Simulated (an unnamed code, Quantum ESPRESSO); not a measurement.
Computed results, one entry a study.

**Evanescent states of BAs, zinc blende type, lattice constant set to 4.533 Å**

It takes space group F-43m (No. 216, cubic). Conventional cell: a = 4.533 Å, b = 4.533 Å, c = 4.533 Å, α = 90.00°, β = 90.00°, γ = 90.00°. Nearest to B lie 4 As at 1.96 Å. As has 4 B at 1.96 Å nearest. Farther neighbours are not listed.

```xyz
4
Lattice="3.2053 0.0000 0.0000 0.0000 3.2053 0.0000 0.0000 0.0000 4.5330" Properties=species:S:1:pos:R:3 pbc="T T T"
B     0.0000    0.0000    0.0000
As    1.6027    0.0000    1.1333
B     1.6027    1.6027    2.2665
As    0.0000    1.6027    3.3998
```

```yaml
method: plane-wave DFT, PBEsol, GBRV ultrasoft pseudopotentials (and 2 further levels or steps)
program: Quantum ESPRESSO 7.5 and the unnamed code
settings_of_one_run: cutoff 40 Ry, fixed occupations, nbnd 12, SCF threshold 1.00e-9 Ry, gbrv-pbesol-1.5 potentials, 8×8×6 k-mesh
notes: The gap holds only 5 points of the energy grid, so peaks are resolved roughly. A semilocal gap is too small, often by a third to a half and by more in narrow-gap crystals, so real barriers decay faster. Spin-orbit coupling is left out; depending on the atoms that carry the levels of interest, it can split and shift them by tens to hundreds of meV.
gap_on_the_scf_mesh: 0.91 eV
smallest_kappa_at_mid_gap_among_the_four_k_points_at_the_zone_centre: 0.143 Å⁻¹
peak_of_the_smallest_kappa_in_the_stop_band_at_the_zone_centre: 0.174 Å⁻¹
peak_of_the_smallest_kappa_in_the_stop_band_at_1_over_4_0: 0.288 Å⁻¹
energy_of_the_peak_at_the_zone_centre_over_the_highest_filled_level: 0.80 eV
peak_at_the_zone_centre_by_dft: 0.178 Å⁻¹
```

With a gap of 0.91 eV on the mesh, the smallest κ at mid-gap among the four k points, at the zone centre is 0.143 Å⁻¹ (PBEsol, GBRV ultrasoft). For a barrier with the Fermi level at mid-gap the slowest state found, at the zone centre, loses a factor of ten in probability every 8.0 Å or so.

Wall times in the study that this comes from, which may hold more runs than are used here (PBEsol, BAs, 4 atoms), on shared hosts:

| program | run | k-mesh | cutoff | hardware | wall time |
| --- | --- | --- | --- | --- | --- |
| unnamed code | SCF and transmission | 8×8×6 | 420 eV | 2 threads of Arm Neoverse N1 | 18 s |

Each time is that of one step. Some steps read the files of earlier runs, which need not all be listed here.

[Logs are printed without paths, hosts, clocks, repeated set-up lines and the standing remarks that a program may print on its own settings, such as how far it seeks lower states.]

[Hosts, paths, dates, database ids (printed as entryN), source tags and the programs' standing remarks are cut or masked in the printed files.]

[Maps of the electrostatic potential energy from the unnamed code leave out the sawtooth potential of an applied field or a dipole correction, so their vacuum need not be flat; planar profiles and work functions include it.]
